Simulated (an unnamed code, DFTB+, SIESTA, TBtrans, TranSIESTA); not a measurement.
# Green-function transport: bithiophenedithiolate between two Al chains, part 2 of 6

A study of how the conductance of bithiophenedithiolate between two Al chains changes with the level of theory. The current runs along the third cell vector; the first and last atoms are layers of the leads.

SIESTA 5.4.2, TranSIESTA 5.4.2, TBtrans 5.4.2, the unnamed code and DFTB+ 25.1; PBE, numerical atomic orbitals (DZP), PseudoDojo norm-conserving files converted to PSML; other levels are named step by step (the session's first sound run).

So far. Step 2 (Bulk run of the lead): SIESTA lists orbital radii in bohr. The longest on the lead's atoms, 7.97 bohr, is 4.22 Å, so two such orbitals overlap up to 8.43 Å; the nearest atoms of layers two apart are 12.00 Å apart. The projectors of the pseudopotentials let the Hamiltonian reach a little farther than the overlap.

### Step 3. The junction at zero bias, case PBE, DZP

This step: PBE, numerical atomic orbitals (DZP), PseudoDojo norm-conserving files converted to PSML; open system by non-equilibrium Green functions (TranSIESTA 5.4.2).

Now the junction itself. A periodic cycle gives a start, then the density is found from Green functions with open boundaries, summed on a complex contour that starts below the deepest valence shell.

DEV.fdf

```
SystemLabel DEV
NumberOfAtoms 28
NumberOfSpecies 4
%block ChemicalSpeciesLabel
  1 13 Al
  2 16 S
  3 6 C
  4 1 H
%endblock ChemicalSpeciesLabel
LatticeConstant 1.0 Ang
%block LatticeVectors
  15.109654 0.000000 0.000000
  0.000000 9.000000 0.000000
  0.000000 0.000000 38.932063
%endblock LatticeVectors
AtomicCoordinatesFormat Ang
%block AtomicCoordinatesAndAtomicSpecies
  7.554827 4.500000 1.200000 1
  7.554827 4.500000 3.600000 1
  7.554827 4.500000 6.000000 1
  7.554827 4.500000 8.400000 1
  7.554827 4.500000 10.800000 1
  7.554827 4.500000 13.200000 1
  9.100907 4.500006 14.765131 2
  8.801184 4.500012 16.492749 3
  6.627089 4.500026 16.577286 4
  7.571399 4.500021 17.107535 3
  10.073749 4.500007 17.625218 2
  7.685563 4.500022 18.531106 3
  8.999626 4.500016 18.970600 3
  6.827753 4.500029 19.192945 4
  11.661754 4.500029 20.113425 4
  9.489226 4.500017 20.336307 3
  10.803775 4.500023 20.775255 3
  8.415027 4.500011 21.682776 2
  10.918188 4.500022 22.198284 3
  11.859654 4.500026 22.734466 4
  9.688888 4.500014 22.811791 3
  9.403699 4.500009 24.539724 2
  7.554827 4.500000 25.732063 1
  7.554827 4.500000 28.132063 1
  7.554827 4.500000 30.532063 1
  7.554827 4.500000 32.932063 1
  7.554827 4.500000 35.332063 1
  7.554827 4.500000 37.732063 1
%endblock AtomicCoordinatesAndAtomicSpecies
XC.Functional GGA
XC.Authors PBE
PAO.BasisSize DZP
PAO.EnergyShift 0.01 Ry
PAO.SplitNorm 0.15
Mesh.Cutoff 250 Ry
ElectronicTemperature 300 K
Spin non-polarized
MaxSCFIterations 200
SCF.MustConverge true
SCF.DM.Tolerance 0.002
SCF.H.Tolerance 0.03 eV
TS.SCF.DM.Tolerance 0.0001
TS.SCF.H.Tolerance 2.205e-04 Ry
SCF.Mixer.Method Pulay
SCF.Mixer.Weight 0.1
SCF.Mixer.History 10
WriteMullikenPop 1
%block kgrid.MonkhorstPack
  1 0 0 0.0
  0 1 0 0.0
  0 0 4 0.0
%endblock kgrid.MonkhorstPack
%block TS.Elecs
  Left
  Right
%endblock TS.Elecs
%block TS.Elec.Left
  HS ELEC.TSHS
  DM-init bulk
  chemical-potential Left
  semi-inf-direction -A3
  electrode-position 1
  bulk true
  Eta 0.0001 eV
  Out-of-core true
  tbt.Out-of-core false
%endblock TS.Elec.Left
%block TS.Elec.Right
  HS ELEC.TSHS
  DM-init bulk
  chemical-potential Right
  semi-inf-direction +A3
  electrode-position end -1
  bulk true
  Eta 0.0001 eV
  Out-of-core true
  tbt.Out-of-core false
%endblock TS.Elec.Right
%block TS.ChemPots
  Left
  Right
%endblock TS.ChemPots
%block TS.ChemPot.Left
  mu V/2
  contour.eq
    begin
      C-Left
      T-Left
    end
%endblock TS.ChemPot.Left
%block TS.Contour.C-Left
  part circle
  from -40.0 eV + V/2 to -10 kT + V/2
  points 25
  method g-legendre
%endblock TS.Contour.C-Left
%block TS.Contour.T-Left
  part tail
  from prev to inf
  points 10
  method g-fermi
%endblock TS.Contour.T-Left
%block TS.ChemPot.Right
  mu -V/2
  contour.eq
    begin
      C-Right
      T-Right
    end
%endblock TS.ChemPot.Right
%block TS.Contour.C-Right
  part circle
  from -40.0 eV - V/2 to -10 kT - V/2
  points 25
  method g-legendre
%endblock TS.Contour.C-Right
%block TS.Contour.T-Right
  part tail
  from prev to inf
  points 10
  method g-fermi
%endblock TS.Contour.T-Right
TS.Elecs.Neglect.Principal true
TS.Contours.Eq.Pole 2.5 eV
%block TS.Contours.nEq
  neq
%endblock TS.Contours.nEq
%block TS.Contour.nEq.neq
  part line
  from -|V|/2 - 5 kT to |V|/2 + 5 kT
  delta 0.02 eV
  method mid-rule
%endblock TS.Contour.nEq.neq
SaveElectrostaticPotential true
DM.UseSaveDM true
SolutionMethod transiesta
TS.Voltage 0 eV
TS.SCF.dQ.Converge false
TS.Contours.nEq.Eta 0.005 eV
```

Command:

```sh
> OMP_NUM_THREADS=1 mpirun -n 2 siesta DEV.fdf > dzp.scf0.out
```

What it wrote:

```text
[set-up: chosen lines alone; mixer, timer, moment and ruler lines and repeats of a warning are left out throughout]
                           *  WELCOME TO SIESTA  *
reinit: Reading from file DEV.fdf
reinit: System Label: DEV
# WARNING: This information might be incomplete!
siesta: System type = chain
initatomlists: Number of atoms, orbitals, and projectors:     28   332   372
redata: Spin configuration                          = none
redata: Mesh Cutoff                                 =   250.0000 Ry
redata: Max. number of SCF Iter                     =      200
Total number of electrons:    96.000000
siesta: k-grid: Number of k-points = 3
ts: Voltage                                         =    0.0000 Volts
ts: Electronic temperature                          =  300.000000 K
ts: Solution method                                 =    BTD
ts:           >> Electrodes <<
ts: >> Left
ts:   Semi-infinite direction for electrode         = negative wrt. E3
ts:   Chemical shift                                =    0.000000 eV
ts:   Electronic temperature                        =  300.000000 K
ts:   Bulk H, S in electrode region                 =    T
ts: >> Right
ts:   Semi-infinite direction for electrode         = positive wrt. E3
ts:   Chemical shift                                =    0.000000 eV
ts:   Electronic temperature                        =  300.000000 K
ts:   Bulk H, S in electrode region                 =    T
ts:            >> Residual contour <<
ts:    Number of poles                              =   16
ts:          >> Equilibrium contour <<
 Left principal cell is perfect!
 Right principal cell is perfect!
Attempting to read DM, EDM from TSDE file... Failed...
Attempting to read DM from file... Failed...
transiesta: Initialization run using siesta
InitMesh: MESH = 144 x 90 x 384 = 4976640
InitMesh: Mesh cutoff (required, used) =   250.000   251.026 Ry
[...]
iscf     Eharris(eV)        E_KS(eV)     FreeEng(eV)     dDmax    Ef(eV) dHmax(eV)
   scf:    1    -3267.705397    -3289.223051    -3289.244080  1.912799 -3.882598  7.923917
   scf:    2    -3257.456822    -3285.580533    -3285.648047  0.190845 -4.093719 17.913254
   scf:    3    -3299.680206    -3293.896059    -3293.957387  0.053973 -4.029966 12.028375
   scf:    4    -3286.328255    -3293.986998    -3294.057484  0.126137 -3.989744  8.313448
   scf:    5    -3295.936603    -3298.725133    -3298.798601  0.088821 -3.974490  3.806626
   scf:    6    -3299.492509    -3299.509449    -3299.578716  0.040467 -3.951133  1.604577
   scf:    7    -3299.654759    -3299.645890    -3299.713771  0.016599 -3.934622  0.354237
   scf:    8    -3299.687546    -3299.672212    -3299.740961  0.006635 -3.936314  0.287533
   scf:    9    -3299.736939    -3299.709438    -3299.778199  0.014776 -3.939292  0.264521
   scf:   10    -3299.722684    -3299.720208    -3299.788486  0.011264 -3.939274  0.334760
   scf:   11    -3299.724721    -3299.724169    -3299.793241  0.005737 -3.946694  0.108428
   scf:   12    -3299.725474    -3299.725384    -3299.793984  0.001869 -3.951401  0.068657
   scf:   13    -3299.725671    -3299.725854    -3299.794544  0.001318 -3.957637  0.062583
   scf:   14    -3299.726121    -3299.726005    -3299.794689  0.000642 -3.962118  0.040852
   scf:   15    -3299.725955    -3299.726000    -3299.794749  0.000473 -3.966143  0.017149
SCF Convergence by DM+H criterion
max |DM_out - DM_in|         :     0.0004732494
max |H_out - H_in|      (eV) :     0.0171491777
SCF cycle converged after 15 iterations
[...]
*  WELCOME TO TRANSIESTA  *
[...]
transiesta: Initializing bulk DM in electrodes.
[...]
transiesta: Charge distribution, target =     96.00000
Total charge                  [Q]  :     95.95905
Device                        [D]  :     70.65891
Left                          [E1] :    10.71247
Left                 / device [C1] :     1.30469
Right                         [E2] :    10.71247
Right                / device [C2] :     1.28297
Other                         [O]  :      1.28753
Excess charge                [dQ]  : -4.09522E-02
ts-q:         D        E1        C1        E2        C2         dQ
ts-q:    70.611    10.712     1.287    10.712     1.244 -0.145E+00
[...]
iscf     Eharris(eV)        E_KS(eV)     FreeEng(eV)     dDmax    Ef(eV) dHmax(eV)
ts-scf:    1    -3543.470453    -3544.500016    -3544.500016  0.042012 -3.966143  0.826716
ts-q:    70.811    10.712     1.308    10.712     1.318  0.150E+00
ts-scf:    2    -3547.738387    -3546.297707    -3546.297707  0.059374 -3.966143  1.959925
ts-q:    70.684    10.712     1.322    10.712     1.288  0.567E-02
ts-scf:    3    -3544.967992    -3545.758857    -3545.758857  0.032560 -3.966143  0.388550
ts-q:    70.627    10.712     1.310    10.712     1.285 -0.657E-01
ts-scf:    4    -3544.908589    -3545.347724    -3545.347724  0.012122 -3.966143  0.216825
ts-q:    70.663    10.712     1.314    10.712     1.286 -0.240E-01
ts-scf:    5    -3545.768840    -3545.556501    -3545.556501  0.003232 -3.966143  0.069483
ts-q:    70.655    10.712     1.319    10.712     1.294 -0.195E-01
ts-scf:    6    -3545.695389    -3545.626139    -3545.626139  0.010564 -3.966143  0.044890
ts-q:    70.657    10.712     1.321    10.712     1.296 -0.138E-01
ts-scf:    7    -3545.699197    -3545.662336    -3545.662336  0.002534 -3.966143  0.045151
ts-q:    70.653    10.712     1.321    10.712     1.298 -0.150E-01
ts-scf:    8    -3545.637409    -3545.650005    -3545.650005  0.003351 -3.966143  0.027128
ts-q:    70.641    10.712     1.320    10.712     1.296 -0.312E-01
ts-scf:    9    -3545.439467    -3545.546080    -3545.546080  0.002815 -3.966143  0.057986
ts-q:    70.658    10.712     1.322    10.712     1.300 -0.715E-02
ts-scf:   10    -3545.860052    -3545.701963    -3545.701963  0.004058 -3.966143  0.063723
ts-q:    70.651    10.712     1.321    10.712     1.298 -0.177E-01
ts-scf:   11    -3545.571249    -3545.637387    -3545.637387  0.001536 -3.966143  0.008223
ts-q:    70.651    10.712     1.321    10.712     1.298 -0.172E-01
ts-scf:   12    -3545.636959    -3545.637143    -3545.637143  0.000286 -3.966143  0.016269
ts-q:    70.649    10.712     1.321    10.712     1.298 -0.197E-01
ts-scf:   13    -3545.610161    -3545.623824    -3545.623824  0.000319 -3.966143  0.000589
ts-q:    70.649    10.712     1.321    10.712     1.298 -0.197E-01
ts-scf:   14    -3545.623901    -3545.623862    -3545.623862  0.000009 -3.966143  0.000385
SCF Convergence by DM+H criterion
max |DM_out - DM_in|         :     0.0000093181
max |H_out - H_in|      (eV) :     0.0003849766
     Q(TS) - Q(dev)          :    -0.0196559854
SCF cycle converged after 14 iterations
[...]
siesta: E_KS(eV) =            -3299.8175
[...]
Max    1.521816    constrained
[...]
Max    1.521816    constrained
[...]
transiesta: Charge distribution, target =     96.00000
Total charge                  [Q]  :     95.98034
Device                        [D]  :     70.64939
Left                          [E1] :    10.71247
Left                 / device [C1] :     1.32068
Right                         [E2] :    10.71247
Right                / device [C2] :     1.29780
Other                         [O]  :      1.28753
Excess charge                [dQ]  : -1.96560E-02
[...]
siesta: Final energy (eV):
siesta:  Band Struct. =    -990.154529
siesta:       Kinetic =    1618.031911
siesta:       Hartree =    7718.265360
siesta:         Edftu =       0.000000
siesta:       Eso     =       0.000000
siesta:    Ext. field =       0.000000
siesta:         Exch. =   -1058.426478
siesta:         Corr. =    -111.536389
siesta:     Bulk bias =       0.000000
siesta:   Exch.-corr. =   -1169.962867
siesta:  Ion-electron =  -16847.669427
siesta:       Ion-ion =    5381.517505
siesta:       Ekinion =       0.000000
siesta: D3 dispersion =       0.000000
siesta:         Total =   -3299.817517
ts:         E-dN  =       0.000000
ts:     Band Stru =    -834.463119
ts:       Kinetic =    1463.246015
ts:      Ion-elec =  -16938.689876
ts:         Total =   -3545.623862
siesta:         Fermi =      -3.966143
siesta: Atomic forces (eV/Ang):
siesta:      1   -0.000084   -0.000000   -0.000734
siesta:      2   -0.000250   -0.000000   -0.000560
siesta:      3    0.009062    0.000000    0.053326
siesta:      4   -0.326396   -0.000001    0.160226
siesta:      5    0.505466    0.000001   -0.309901
siesta:      6   -0.424209    0.000000    0.721309
siesta:      7    1.155324   -0.000000   -0.294338
siesta:      8   -0.620702   -0.000000   -1.436125
siesta:      9   -0.741979    0.000003   -0.483752
siesta:     10   -0.457485   -0.000002    1.359333
siesta:     11    1.521816   -0.000012   -0.006863
siesta:     12   -0.391225    0.000009   -0.875544
siesta:     13    0.179929   -0.000001    0.553431
siesta:     14   -0.675685    0.000005    0.621775
siesta:     15    0.678639    0.000004   -0.589137
siesta:     16   -0.220268    0.000002   -0.662866
siesta:     17    0.282825    0.000000    0.815319
siesta:     18   -1.378853   -0.000013   -0.285357
siesta:     19    0.655179    0.000002   -0.815729
siesta:     20    0.722720    0.000001    0.461861
siesta:     21   -1.262495   -0.000001    1.218117
siesta:     22    1.036181    0.000009    0.540430
siesta:     23   -0.468829   -0.000000   -1.099168
siesta:     24    0.616516    0.000002    0.456610
siesta:     25   -0.401078   -0.000002   -0.049195
siesta:     26    0.012319    0.000000   -0.047859
siesta:     27   -0.000282    0.000000   -0.003019
siesta:     28   -0.000092    0.000000   -0.003196
siesta: ----------------------------------------
siesta:    Tot    0.006063    0.000007   -0.001605
[...]
WARNING: BASIS_ENTHALPY and BASIS_HARRIS_ENTHALPY files are deprecated. They will be removed in future releases.
[...]
Mulliken Atomic Populations:
Atom #   charge [q] valence [e]  Species
     1     0.000000    3.000000  Al
     2     0.000003    2.999997  Al
     3    -0.000003    3.000003  Al
     4    -0.016577    3.016577  Al
     5    -0.039258    3.039258  Al
     6    -0.106940    3.106940  Al
     7     0.090839    5.909161  S
     8     0.075346    3.924654  C
     9    -0.228222    1.228222  H
    10     0.179618    3.820382  C
    11     0.084833    5.915167  S
    12     0.172905    3.827095  C
    13     0.048392    3.951608  C
    14    -0.246725    1.246725  H
    15    -0.246112    1.246112  H
    16     0.047485    3.952515  C
    17     0.172861    3.827139  C
    18     0.097148    5.902852  S
    19     0.164559    3.835441  C
    20    -0.234783    1.234783  H
    21     0.081814    3.918186  C
    22     0.115609    5.884391  S
    23    -0.176296    3.176296  Al
    24    -0.011708    3.011708  Al
    25    -0.005177    3.005177  Al
    26     0.000039    2.999961  Al
    27     0.000004    2.999996  Al
    28    -0.000000    3.000000  Al
--------------------
 Total     0.019656
[...]
dhscf: Vacuum level (max, mean) =    0.032170   -0.158779 eV
[...]
Job completed
Job completed
```

This step gave:

| Quantity | Value |
| --- | --- |
| orbitals | 332 |
| excess charge of the open region | -0.0197 e |

The open region is not held to a fixed charge; it ends 0.020 electron under neutrality, which is small. The largest force on an atom between the electrode layers and over 3 Å from them is 1.8 eV/Å, so this geometry lies well off its minimum at this level.

(Continued in part 3 of 6.)

[Logs are printed without paths, hosts, clocks, repeated set-up lines and the standing remarks that a program may print on its own settings, such as how far it seeks lower states.]

[Hosts, paths, dates, database ids (printed as entryN), source tags and the programs' standing remarks are cut or masked in the printed files.]

[The hand estimate by Mott's formula is printed only where it lies within 25 % of the full integral.]
